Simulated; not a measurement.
Computed results, one entry a study.

### A ladder of settings on Zr2CO2 MXene, 4 layers (80 atoms)

The cell holds 80 atoms: 16 C, 32 Zr and 32 O. Its edges and angles: a = 6.752 Å, b = 6.752 Å, c = 40.780 Å, α = 90.0°, β = 90.0°, γ = 120.0°. It derives from Zr2CO2 (Zr2CO2 MXene). 4 layers of Zr2CO2 MXene (a = 3.31 A), 2 x 2 cells, biaxial strain +2 %, every second layer slid by 0.000 of a1 + 2 a2; facing atoms 2.84, 2.72, 2.82 A apart; 14 A of vacuum. Regions: layer 1, 20 atoms (4 C, 8 Zr and 8 O); layer 2, 20 atoms (4 C, 8 Zr and 8 O); layer 3, 20 atoms (4 C, 8 Zr and 8 O); layer 4, 20 atoms (4 C, 8 Zr and 8 O). Vacuum lies along c.

```
method                                           : Kohn-Sham DFT, PBE+D3(BJ), PAW (set soft_2), plane waves (and 2 further levels or steps)
program                                          : unnamed code
settings of one run                              : cutoff 420 eV, 2×2×1 k-mesh, Fermi-Dirac occupations, smearing width 0.025 eV
cost                                             : 5 runs, 10 min in all on 4 threads of Arm Neoverse V2, shared host (the runs of this entry)
notes                                            : The program’s warnings: slots ram shed and xc potential rough in thin density. The potential stands 5.39 eV above the highest filled level over the upper face and 5.43 eV under the lower one, a reading of the ionisation potential at this level on the run’s k-points, but a rough one: there is no dipole correction, and the values are taken inside the vacuum, not at the faces. The geometry was built by rule and isn’t relaxed at this level: its force components are 0.42 eV/Å r.m.s.
free energy per atom                             : -1952.1408 eV/atom
r.m.s. force component                           : 0.4174 eV/Å
spacing of highest filled and lowest empty level : 0.7453 eV
potential in mid-vacuum, over the Fermi level    : 5.035 eV
wall time of the 5 DFT runs                      : 10 min
```

No finished run tests a higher cutoff or a denser k-mesh on its own, so convergence there is open. Of the numerical variants, cutoff 300 eV (7.0 %) and Γ point alone (42 %) lie over 1 %. Among the changes of functional, dispersion, potentials or spin set against this reference, functional BLYP+D3(BJ) moves the forces most, by 97 meV/Å r.m.s. (23 %).

[Logs are printed without paths, hosts, clocks, repeated set-up lines and the standing remarks that a program may print on its own settings, such as how far it seeks lower states.]

[Hosts, paths, dates, database ids (printed as entryN), source tags and the programs' standing remarks are cut or masked in the printed files.]
